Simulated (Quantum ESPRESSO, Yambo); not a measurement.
An input for Quantum ESPRESSO 7.5 (WSeS (2H monolayer (Janus))):

```
&control
  calculation = 'nscf'
  prefix = 'x'
  outdir = 'o'
  pseudo_dir = 'pseudo'
/
&system
  ibrav = 0
  nat = 3
  ntyp = 3
  ecutwfc = 104.0
  nbnd = 101
  force_symmorphic = .true.
/
&electrons
  conv_thr = 1e-9
  electron_maxstep = 80
  diago_full_acc = .true.
  diago_thr_init = 5e-6
/
ATOMIC_SPECIES
  W 183.84 W.upf
  S 32.06 S.upf
  Se 78.971 Se.upf
CELL_PARAMETERS angstrom
  3.2527335269 -0.0000000002 0.0000000000
  -1.6263667633 2.8169498662 0.0000000000
  0.0000000000 0.0000000000 16.0000000000
ATOMIC_POSITIONS crystal
  W 0.3333333333 0.6666666667 0.5036869203
  S 0.6666666667 0.3333333333 0.5997416286
  Se 0.6666666667 0.3333333333 0.3965714510
K_POINTS automatic
  6 6 1 0 0 0
```

```sh
OMP_NUM_THREADS=1 mpirun -n 4 pw.x -nk 4 -in pw.in > pw.out
```

Q: How long will it take on 4 MPI ranks of Arm Neoverse V1, shared host, and how much memory?

It took 38 s; on shared hardware allow 19 s to 76 s. Peak host memory was 0.99 GiB.

[Paths, hosts, dates, memory and timing lines, banners, echoed tables and standing remarks are left out of the program output.]

[Logs are printed without paths, hosts, clocks, repeated set-up lines and the standing remarks that a program may print on its own settings, such as how far it seeks lower states.]

[Runs of the session that timed out or met a known fault of the program may be left out.]

[Hosts, paths, dates, database ids (printed as entryN), source tags and the programs' standing remarks are cut or masked in the printed files.]
